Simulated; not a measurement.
## LiF (model cell, started as zinc blende): from the cell to its phonons

How does LiF (model cell, started as zinc blende) vibrate, and is this structure a minimum?

Method: DFT PBEsol, scalar-relativistic, plane waves, PAW; PAW set soft_1.

The structure was built from a prototype and need not be the compound's stable phase.

### 1. The structure

Symmetry: F-43m, No. 216, cubic system. The conventional cell has a = 4.537 Å, b = 4.537 Å, c = 4.537 Å, α = 90.00°, β = 90.00°, γ = 90.00°. Nearest to Li lie 4 F at 1.96 Å. Nearest to F lie 4 Li at 1.96 Å. Farther neighbours and most contacts between anions are not listed.

### 2. Bringing the structure to rest

Harmonic phonons are second derivatives at a point where the forces vanish, and they are wanted at zero stress, so atoms and cell are relaxed first.

input.yaml

```yaml
crystal:
  lattice:
    - [0.0, 2.26852, 2.26852]
    - [2.26852, 0.0, 2.26852]
    - [2.26852, 2.26852, 0.0]
  atoms:
    - { symbol: Li, position: [0.0, 0.0, 0.0] }
    - { symbol: F, position: [0.25, 0.25, 0.25] }
kpoints:
  mp_grid: { grid: [8, 8, 8] }
hamiltonian:
  xc: pbesol
  pseudopotentials: { kind: paw, paw: { folder: soft_1 }, xc_functional: pbe }
scf:
  occupations: { method: gaussian, width: 0.02 }
output:
  forces: true
  stress: true
  eigenvalues: true
relax:
  adjacent_minimum: "off"
  f_tol: 0.005
  max_steps: 80
  cell: { stress_tol: 0.05 }
```

The run is started by

```
$ dft run input.yaml --threads 4 --pin off --max-ram 10240MiB --backend cpu --events-out ev --progress --plain --runs-dir out
```

Numbers of over 12 decimals in the logs are rounded to 6 here.

What it wrote:

```text
Engine: dft, aarch64-unknown-linux-gnu
Pseudopotentials: kind: paw
Pseudopotential: Li, paw, valence charge 3, recommended cutoff 420 eV (normal), soft_1/Li.paw
Pseudopotential: F, paw, valence charge 7, recommended cutoff 420 eV (normal), soft_1/F.paw
Functional definition: PBEsol
  exchange = pbesol_x
  correlation = pbesol_c
Crystal: 2 atoms, lattice volume = 23.348 Å³
Basis set: ecut = 420 eV, 459 PW (Γ), exchange–correlation on 48×48×48 points (8 copies of the dense FFT grid, shifted against one another)
Bands: 9, of which v1, the nominal top of the filled ones, is band 5 counted from 1 (4 counted from 0)
Symmetry: 24 space group operations
Space group: F-43m (ITA 216), of the structure as read, at distance tolerance 2.9e-5 Å
k-points: 29 of 512 (time reversal used)
Non-local potential: Li, projectors of the file, l = 0: 3, l = 1: 2, l = 2: 1
Non-local potential: F, projectors of the file, l = 0: 2, l = 1: 2, l = 2: 1
PAW form: soft (Blöchl's): semilocal exchange-correlation on the pseudo side does not see the compensation charge
PAW frozen core: F, regenerated for the run's functional, and the local potential with it (the file was generated under x = pbe(κ = 0.804, μ = 0.219515), c = pbe(β = 0.066725))
PAW one-centre angular grid: Li, 110 points (default); XC on 64 Gauss nodes
PAW one-centre angular grid: F, 110 points (default); XC on 64 Gauss nodes
Initial density: superposition of atomic densities (chi_scale 0.1, normalization cell, long waves kept (reshape's long-wave potential 0.00 eV rms))
Initial wavefunctions: pseudopotential atomic-orbital guess
Functional: x = pbesol(κ = 0.804, μ = 0.123457), c = pbesol(β = 0.046)
SCF iter   1: F=—  HF=-1006.329098 eV  |F-HF|=—  |Δ(HF+E_count)|=         —  Δρ=5.37e-2  dr2=4.44e-1  ethr=3.10e-3  ⟨swp⟩=5.6  Hψ=1652  notcnv=0
preconditioner: auto → none  [insulator: Δε(μ)=6.245 eV  Ē_g=19.450 eV  σ=0.020 eV  W_gap=1.00  n_scr=0 (ndim 8)  ℏωp=21.7 eV  f_vac=0.000  D(μ)=0.00/eV (n_scr^D=0)  ε∞_Penn≈2.2]
SCF iter   2: F=—  HF=-1006.393378 eV  |F-HF|=—  |Δ(HF+E_count)|=   6.43e-2  Δρ=2.45e-2  dr2=9.57e-2  ethr=3.10e-3  ⟨swp⟩=2.0  Hψ=609  notcnv=0
SCF iter   3: F=—  HF=-1006.421852 eV  |F-HF|=—  |Δ(HF+E_count)|=   2.85e-2  Δρ=2.73e-3  dr2=1.03e-3  ethr=9.57e-4  ⟨swp⟩=2.9  Hψ=490  notcnv=0
SCF iter   4: F=—  HF=-1006.423031 eV  |F-HF|=—  |Δ(HF+E_count)|=   1.18e-3  Δρ=6.32e-4  dr2=1.30e-4  ethr=1.03e-5  ⟨swp⟩=2.4  Hψ=471  notcnv=0
SCF iter   5: F=—  HF=-1006.423079 eV  |F-HF|=—  |Δ(HF+E_count)|=   4.75e-5  Δρ=4.28e-5  dr2=3.10e-7  ethr=1.30e-6  ⟨swp⟩=2.0  Hψ=464  notcnv=0
SCF iter   6: F=—  HF=-1006.423084 eV  |F-HF|=—  |Δ(HF+E_count)|=   5.74e-6  Δρ=3.33e-6  dr2=1.11e-9  ethr=1.00e-9  ⟨swp⟩=5.0  Hψ=1258  notcnv=0
SCF iter   7: F=-1006.423084 eV  HF=-1006.423084 eV  |F-HF|=7.46e-11  |Δ(HF+E_count)|=   5.33e-9  Δρ=7.75e-7  dr2=1.10e-10  ethr=1.11e-11  ⟨swp⟩=1.0  Hψ=783  notcnv=0
SCF 1 converged in 7 iterations: F = -1006.423084 eV  dr2 = 1.10e-10
  greatest PAW one-centre occupation: 1.000 electrons in one spin orbital (limit 2), on the Li atom at site 0 (counted from 0), in its partial waves of l = 0
relax step   1: F+E_penalty+E_count = -1006.42308445 eV  Δ(F+E_penalty+E_count) = +0.000e0 eV  max|allowed force component| = 4.163e-17 eV/Å  Δτ_max = 0.0000 Å  P = -6.079 GPa  Ω = 23.348 Å³  (7 SCF iters, dr2 threshold 1.00e-7 eV, accepted)
Crystal: 2 atoms, lattice volume = 22.258 Å³
Basis set: ecut = 420 eV, 411 PW (Γ), exchange–correlation on 48×48×48 points (8 copies of the dense FFT grid, shifted against one another)
Initial density: handed on by an earlier stage of this run
Initial wavefunctions: those handed on with the density
iter 1 solved again at ethr=7.51e-6 eV; its pass at ethr=3.10e-3 eV (dr2=7.51e-4 eV) is discarded
SCF iter   1: F=—  HF=-1006.461170 eV  |F-HF|=—  |Δ(HF+E_count)|=         —  Δρ=2.39e-3  dr2=7.68e-4  ethr=7.51e-6  ⟨swp⟩=1.0  Hψ=2229  notcnv=0
preconditioner: auto → none  [insulator: Δε(μ)=7.115 eV  Ē_g=20.527 eV  σ=0.020 eV  W_gap=1.00  n_scr=0 (ndim 8)  ℏωp=22.3 eV  f_vac=0.082  D(μ)=0.00/eV (n_scr^D=0)  ε∞_Penn≈2.2]
SCF iter   2: F=—  HF=-1006.461247 eV  |F-HF|=—  |Δ(HF+E_count)|=   7.71e-5  Δρ=9.77e-4  dr2=1.60e-4  ethr=7.51e-6  ⟨swp⟩=3.0  Hψ=506  notcnv=0
SCF iter   3: F=—  HF=-1006.461348 eV  |F-HF|=—  |Δ(HF+E_count)|=   1.01e-4  Δρ=6.44e-4  dr2=5.82e-5  ethr=1.60e-6  ⟨swp⟩=2.5  Hψ=488  notcnv=0
SCF iter   4: F=—  HF=-1006.461336 eV  |F-HF|=—  |Δ(HF+E_count)|=   1.23e-5  Δρ=7.40e-5  dr2=6.41e-7  ethr=5.82e-7  ⟨swp⟩=2.2  Hψ=361  notcnv=0
SCF iter   5: F=-1006.461337 eV  HF=-1006.461337 eV  |F-HF|=1.41e-8  |Δ(HF+E_count)|=   1.17e-6  Δρ=5.86e-6  dr2=6.07e-9  ethr=2.00e-9  ⟨swp⟩=5.0  Hψ=1225  notcnv=0
SCF 2 converged in 5 iterations: F = -1006.461337 eV  dr2 = 6.07e-9
relax step   2: F+E_penalty+E_count = -1006.46133694 eV  Δ(F+E_penalty+E_count) = -3.825e-2 eV  max|allowed force component| = 3.354e-17 eV/Å  Δτ_max = 0.0000 Å  P = -4.452 GPa  Ω = 22.258 Å³  energy of the carried Pulay correction = +2.218e-3 eV  (5 SCF iters, dr2 threshold 2.00e-7 eV, accepted)
Crystal: 2 atoms, lattice volume = 19.740 Å³
Basis set: ecut = 420 eV, 387 PW (Γ), exchange–correlation on 48×48×48 points (8 copies of the dense FFT grid, shifted against one another)
iter 1 solved again at ethr=4.98e-5 eV; its pass at ethr=3.10e-3 eV (dr2=4.98e-3 eV) is discarded
SCF iter   1: F=—  HF=-1006.496346 eV  |F-HF|=—  |Δ(HF+E_count)|=         —  Δρ=6.63e-3  dr2=5.00e-3  ethr=4.98e-5  ⟨swp⟩=1.0  Hψ=2321  notcnv=0
preconditioner: auto → none  [insulator: Δε(μ)=7.697 eV  Ē_g=21.633 eV  σ=0.020 eV  W_gap=1.00  n_scr=0 (ndim 8)  ℏωp=23.6 eV  f_vac=0.039  D(μ)=0.00/eV (n_scr^D=0)  ε∞_Penn≈2.2]
SCF iter   2: F=—  HF=-1006.496646 eV  |F-HF|=—  |Δ(HF+E_count)|=   3.00e-4  Δρ=2.49e-3  dr2=9.44e-4  ethr=4.98e-5  ⟨swp⟩=3.0  Hψ=497  notcnv=0
SCF iter   3: F=—  HF=-1006.497142 eV  |F-HF|=—  |Δ(HF+E_count)|=   4.96e-4  Δρ=1.90e-3  dr2=4.22e-4  ethr=9.44e-6  ⟨swp⟩=2.7  Hψ=500  notcnv=0
SCF iter   4: F=—  HF=-1006.497103 eV  |F-HF|=—  |Δ(HF+E_count)|=   3.90e-5  Δρ=1.63e-4  dr2=2.95e-6  ethr=4.22e-6  ⟨swp⟩=2.0  Hψ=420  notcnv=0
SCF iter   5: F=—  HF=-1006.497103 eV  |F-HF|=—  |Δ(HF+E_count)|=   1.01e-7  Δρ=1.17e-5  dr2=1.73e-8  ethr=2.00e-9  ⟨swp⟩=3.3  Hψ=1420  notcnv=0
SCF iter   6: F=-1006.497103 eV  HF=-1006.497103 eV  |F-HF|=1.13e-9  |Δ(HF+E_count)|=   3.83e-8  Δρ=1.55e-6  dr2=4.08e-10  ethr=1.73e-10  ⟨swp⟩=1.6  Hψ=801  notcnv=0
SCF 3 converged in 6 iterations: F = -1006.497103 eV  dr2 = 4.08e-10
relax step   3: F+E_penalty+E_count = -1006.49710316 eV  Δ(F+E_penalty+E_count) = -3.577e-2 eV  max|allowed force component| = 4.395e-17 eV/Å  Δτ_max = 0.0000 Å  P = +1.142 GPa  Ω = 19.740 Å³  energy of the carried Pulay correction = +7.769e-3 eV  (6 SCF iters, dr2 threshold 2.00e-7 eV, accepted)
[...]
relax step   4: F+E_penalty+E_count = -1006.49742368 eV  Δ(F+E_penalty+E_count) = -3.205e-4 eV  max|allowed force component| = 2.082e-17 eV/Å  Δτ_max = 0.0000 Å  P = -0.158 GPa  Ω = 20.207 Å³  energy of the carried Pulay correction = +6.692e-3 eV  (4 SCF iters, dr2 threshold 2.00e-7 eV, accepted)
[...]
relax step   5: F+E_penalty+E_count = -1006.49758567 eV  Δ(F+E_penalty+E_count) = -1.620e-4 eV  max|allowed force component| = 3.469e-17 eV/Å  Δτ_max = 0.0000 Å  P = -0.004 GPa  Ω = 20.149 Å³  energy of the carried Pulay correction = +6.824e-3 eV  (4 SCF iters, dr2 threshold 6.27e-8 eV, accepted)
[...]
relax step   6: F+E_penalty+E_count = -1006.49500831 eV  Δ(F+E_penalty+E_count) = +2.577e-3 eV  max|allowed force component| = 5.089e-17 eV/Å  Δτ_max = 0.0000 Å  P = -0.356 GPa  Ω = 20.149 Å³  stress off target by 3.56e-1 GPa  SCF on the basis re-selected at this cell (its energy is not comparable with the rows above)  (5 SCF iters)
[...]
relax step   7: F+E_penalty+E_count = -1006.49544062 eV  Δ(F+E_penalty+E_count) = -4.323e-4 eV  max|allowed force component| = 5.551e-17 eV/Å  Δτ_max = 0.0000 Å  P = +0.023 GPa  Ω = 20.016 Å³  energy of the carried Pulay correction = +2.936e-4 eV  (4 SCF iters, dr2 threshold 2.00e-7 eV, accepted)
iter 1 solved again at ethr=1.09e-7 eV; its pass at ethr=3.10e-3 eV (dr2=1.09e-5 eV) is discarded
SCF iter   1: F=—  HF=-1006.495158 eV  |F-HF|=—  |Δ(HF+E_count)|=         —  Δρ=5.88e-5  dr2=1.15e-7  ethr=1.09e-7  ⟨swp⟩=2.0  Hψ=2259  notcnv=0
preconditioner: auto → none  [insulator: Δε(μ)=7.678 eV  Ē_g=21.538 eV  σ=0.020 eV  W_gap=1.00  n_scr=0 (ndim 8)  ℏωp=23.5 eV  f_vac=0.071  D(μ)=0.00/eV (n_scr^D=0)  ε∞_Penn≈2.2]
SCF iter   2: F=—  HF=-1006.495153 eV  |F-HF|=—  |Δ(HF+E_count)|=   4.97e-6  Δρ=2.31e-5  dr2=4.19e-8  ethr=1.15e-9  ⟨swp⟩=2.0  Hψ=406  notcnv=0
SCF iter   3: F=—  HF=-1006.495153 eV  |F-HF|=—  |Δ(HF+E_count)|=   1.10e-8  Δρ=1.32e-5  dr2=6.26e-9  ethr=4.19e-10  ⟨swp⟩=2.4  Hψ=361  notcnv=0
SCF iter   4: F=—  HF=-1006.495153 eV  |F-HF|=—  |Δ(HF+E_count)|=   3.41e-9  Δρ=6.37e-7  dr2=3.23e-11  ethr=6.26e-11  ⟨swp⟩=2.0  Hψ=355  notcnv=0
SCF iter   5: F=-1006.495153 eV  HF=-1006.495153 eV  |F-HF|=4.21e-12  |Δ(HF+E_count)|=  6.70e-11  Δρ=2.53e-7  dr2=7.21e-12  ethr=1.00e-12  ⟨swp⟩=4.9  Hψ=856  notcnv=0
SCF 8 converged in 5 iterations: F = -1006.495153 eV  dr2 = 7.21e-12
relax step   8: F+E_penalty+E_count = -1006.49515265 eV  Δ(F+E_penalty+E_count) = +2.880e-4 eV  max|allowed force component| = 6.245e-17 eV/Å  Δτ_max = 0.0000 Å  P = -0.001 GPa  Ω = 20.016 Å³  stress off target by 9.79e-4 GPa  SCF on the basis re-selected at this cell (its energy is not comparable with the rows above)  (5 SCF iters)
basis re-selected at this cell: Δ(F+E_penalty+E_count) = +2.880e-4 eV, ΔP = -0.024 GPa vs the last step (what re-selecting the basis moved, of the pressure what is left beyond the Pulay correction that the steps carried, after the strain that the cell walked since its last selection, with what the two solves' SCF thresholds leave and, on support functions, any second-order correction that the steps lacked; it is no m [...]
SCF converged after 5 iterations
Free energy (F): -1006.495153 eV
Harris-Foulkes:  -1006.495153 eV  (|F-HF|=4.21e-12)
Internal energy: -1006.495153 eV  (E = F + TS)
E sigma→0 (E₀):  -1006.495153 eV
Fermi energy:    2.778439 eV
--- Per-component energies (eV) ---
  E_band       = -132.855402
  E_kinetic    = 215.420900
  E_local      = -749.859137  (includes V_loc(G=0)·N_el)
  E_nonlocal   = 68.307423
  E_hartree    = 266.605458
  E_xc         = -85.555901
  E_vxc        = -110.479200  (∫ρ·V_xc dr)
  E_paw        = -220.976112  (= ΣΔE_a)
  E_vpaw       = -89.457109  (= ΣTr[D̂ρ^β])
  E_aug_tail   = 0.000879  (compensation charges beyond the density's cutoff)
  E_ewald      = -500.481106
  E_core_change = 0.042443  (= ΣΔE_core)
  E_smearing   = -0.000000  (= −TS)
  E_closure    = 0.000000  (closes the sum)
  Σ components = -1006.495153   (vs F -1006.495153, Δ=0.00e0)
--- Forces (eV/Å), atoms counted from 1 ---
  atom   1  Li     0.00000000    -0.00000000    -0.00000000
  atom   2  F      0.00000000    -0.00000000    -0.00000000
  max |Σ_I F_I| component: 2.08e-16 eV/Å
--- Stress (GPa, compression-positive) ---
       -0.000979      -0.000000      -0.000000
       -0.000000      -0.000979      -0.000000
       -0.000000       0.000000      -0.000979
  P = ⅓ Tr σ = -0.0010 GPa (-0.010 kbar)
--- Band table (eV; the first three rows and the last of 29) ---
  k-point 0: bands = ["-40.7591", "-20.2500", "-1.0607", "-1.0607", "-1.0607", "6.6175", "18.2115", "18.2115", "18.2115"]
  k-point 1: bands = ["-40.7534", "-20.2251", "-1.3981", "-1.1002", "-1.1002", "7.0567", "17.8193", "18.2913", "18.2913"]
  k-point 2: bands = ["-40.7396", "-20.1634", "-2.1360", "-1.1930", "-1.1930", "8.1961", "16.4806", "18.2797", "18.2797"]
  k-point 28: bands = ["-40.7075", "-20.0155", "-2.5113", "-2.0288", "-1.8285", "10.8025", "14.2626", "15.4996", "18.8801"]
--- Relaxed structure (6 steps of the walk, 6 accepted, 2 SCFs on fresh bases) ---
  F+E_penalty+E_count = -1006.49515265 eV   max|allowed force component| = 6.245e-17 eV/Å   (the final SCF, on the basis selected at the relaxed cell)
  cell:  # Å, volume = 20.0162 Å³
    - [0, 2.155017, 2.155017]
    - [2.155017, 0, 2.155017]
    - [2.155017, 2.155017, 0]
  atoms:
    - { symbol: Li, position: [0, 0, 0] }
    - { symbol: F, position: [0.25, 0.25, 0.25] }
```

Wall time 2.8 s (4 threads of Arm Neoverse V1, shared host); peak memory 0.25 GiB; 8.7 s of CPU time.

Relaxation path:

| step | energy less that of the first step (eV) | largest force component (eV/Å) | pressure (GPa) | volume (Å³) |
| --- | --- | --- | --- | --- |
| 1 | 0.0000 | 0.0000 | -6.08 | 23.35 |
| 2 | -0.0383 | 0.0000 | -4.45 | 22.26 |
| 3 | -0.0740 | 0.0000 | 1.14 | 19.74 |
| 4 | -0.0743 | 0.0000 | -0.16 | 20.21 |
| 5 | -0.0745 | 0.0000 | 0.00 | 20.15 |
| 6* | -0.0719 | 0.0000 | -0.36 | 20.15 |
| 7 | -0.0724 | 0.0000 | 0.02 | 20.02 |
| 8* | -0.0721 | 0.0000 | 0.00 | 20.02 |

Relaxation steps marked * repeat the geometry before them on a plane-wave basis chosen anew for their cell, so energy and pressure can jump there.

The run keeps the 24 symmetry operations that it works with, so distortions that break them were not tested.

| conventional cell, symmetrised | before | after | change |
| --- | --- | --- | --- |
| a (Å) | 4.537 | 4.310 | -5.0 % |
| b (Å) | 4.537 | 4.310 | -5.0 % |
| c (Å) | 4.537 | 4.310 | -5.0 % |
| volume (Å³/atom) | 11.67 | 10.01 | -14.3 % |

Final coordinates:

```cif
data_structure
_symmetry_space_group_name_H-M 'P 1'
_symmetry_Int_Tables_number 1
_cell_length_a 3.0477
_cell_length_b 3.0477
_cell_length_c 3.0477
_cell_angle_alpha 60.000
_cell_angle_beta 60.000
_cell_angle_gamma 60.000
_cell_volume 20.02
loop_
_atom_site_label
_atom_site_type_symbol
_atom_site_fract_x
_atom_site_fract_y
_atom_site_fract_z
_atom_site_occupancy
Li1 Li 0.00000 0.00000 0.00000 1
F2 F 0.25000 0.25000 0.25000 1
```

Numbers from this step:

| Quantity | Value |
| --- | --- |
| pressure | -9.79e-4 GPa |
| gap on the k-mesh | 7.678 eV |
| volume per atom | 10.01 Å³ |
| direct gap on mesh | 7.678 eV |

In this step the volume went from 11.67 to 10.01 Å³/atom.

### 3. Bringing the structure to rest

The relaxation is repeated from its end on the same settings, as a check that it has come to rest.

Edit input.yaml of step 2 so:

```diff
@@ -2,5 +2,5 @@
   lattice:
-    - [0.0, 2.26852, 2.26852]
-    - [2.26852, 0.0, 2.26852]
-    - [2.26852, 2.26852, 0.0]
+    - [0.0, 2.1550171498, 2.1550171498]
+    - [2.1550171498, 0.0, 2.1550171498]
+    - [2.1550171498, 2.1550171498, 0.0]
   atoms:
```

What it wrote:

```text
[...]
Crystal: 2 atoms, lattice volume = 20.016 Å³
Basis set: ecut = 420 eV, 387 PW (Γ), exchange–correlation on 48×48×48 points (8 copies of the dense FFT grid, shifted against one another)
Bands: 9, of which v1, the nominal top of the filled ones, is band 5 counted from 1 (4 counted from 0)
Symmetry: 24 space group operations
[...]
k-points: 29 of 512 (time reversal used)
[...]
P = ⅓ Tr σ = -0.0009 GPa (-0.009 kbar)
--- Band table (eV; the first three rows and the last of 29) ---
[...]
--- Relaxed structure (1 steps of the walk, 1 accepted, 1 SCFs on fresh bases) ---
[...]
cell:  # Å, volume = 20.0162 Å³
    - [0.0, 2.1550171498, 2.1550171498]
    - [2.1550171498, 0.0, 2.1550171498]
    - [2.1550171498, 2.1550171498, 0.0]
  atoms:
    - { symbol: Li, position: [0.0, 0.0, 0.0] }
    - { symbol: F, position: [0.25, 0.25, 0.25] }
[key lines of the parts left out:]
SCF converged after 4 iterations
Free energy (F): -1006.495153 eV
Fermi energy:    2.778444 eV
```

The job ended after 0.76 s (4 threads; peak memory 0.27 GiB).

Little changed from the start: no atom moved by 0.005 Å and no cell edge by 0.1 %.

This step gave:

```yaml
pressure: -9.42e-4 GPa
```

In this step the volume went from 10.01 to 10.01 Å³/atom.

### 4. Relaxing to small forces for the phonons

Phonons need a cell at rest on their own settings, so the relaxation is repeated with tight tolerances on forces and stress, using the mesh and the filling of the phonon run that follows.

Edit input.yaml of step 3 so:

```diff
@@ -14,3 +14,3 @@
 scf:
-  occupations: { method: gaussian, width: 0.02 }
+  occupations: { method: fixed }
 output:
@@ -21,4 +21,4 @@
   adjacent_minimum: "off"
-  f_tol: 0.005
-  max_steps: 80
-  cell: { stress_tol: 0.05 }
+  f_tol: 0.001
+  max_steps: 60
+  cell: { stress_tol: 0.01 }
```

What it wrote:

```text
[...]
Crystal: 2 atoms, lattice volume = 20.016 Å³
Basis set: ecut = 420 eV, 387 PW (Γ), exchange–correlation on 48×48×48 points (8 copies of the dense FFT grid, shifted against one another)
Bands: 9, of which v1, the nominal top of the filled ones, is band 5 counted from 1 (4 counted from 0)
Symmetry: 24 space group operations
[...]
k-points: 29 of 512 (time reversal used)
[...]
P = ⅓ Tr σ = -0.0010 GPa (-0.010 kbar)
--- Band table (eV; the first three rows and the last of 29) ---
[...]
--- Relaxed structure (1 steps of the walk, 1 accepted, 1 SCFs on fresh bases) ---
[...]
cell:  # Å, volume = 20.0162 Å³
    - [0.0, 2.1550171498, 2.1550171498]
    - [2.1550171498, 0.0, 2.1550171498]
    - [2.1550171498, 2.1550171498, 0.0]
  atoms:
    - { symbol: Li, position: [0.0, 0.0, 0.0] }
    - { symbol: F, position: [0.25, 0.25, 0.25] }
[key lines of the parts left out:]
SCF converged after 5 iterations
Free energy (F): -1006.495153 eV
Fermi energy:    -1.060723 eV
```

The job ended after 0.74 s (4 threads; peak memory 0.27 GiB).

Little changed from the start: no atom moved by 0.005 Å and no cell edge by 0.1 %.

Numbers from this step:

| Property | Result |
| --- | --- |
| pressure | -9.59e-4 GPa |

The forces vanish by symmetry and the pressure is -0.001 GPa, within the tolerances set. The cell now holds 10.01 Å³/atom.

[end of part 1 of 3]

[Logs are printed without paths, hosts, clocks, repeated set-up lines and the standing remarks that a program may print on its own settings, such as how far it seeks lower states.]

[Hosts, paths, dates, database ids (printed as entryN), source tags and the programs' standing remarks are cut or masked in the printed files.]
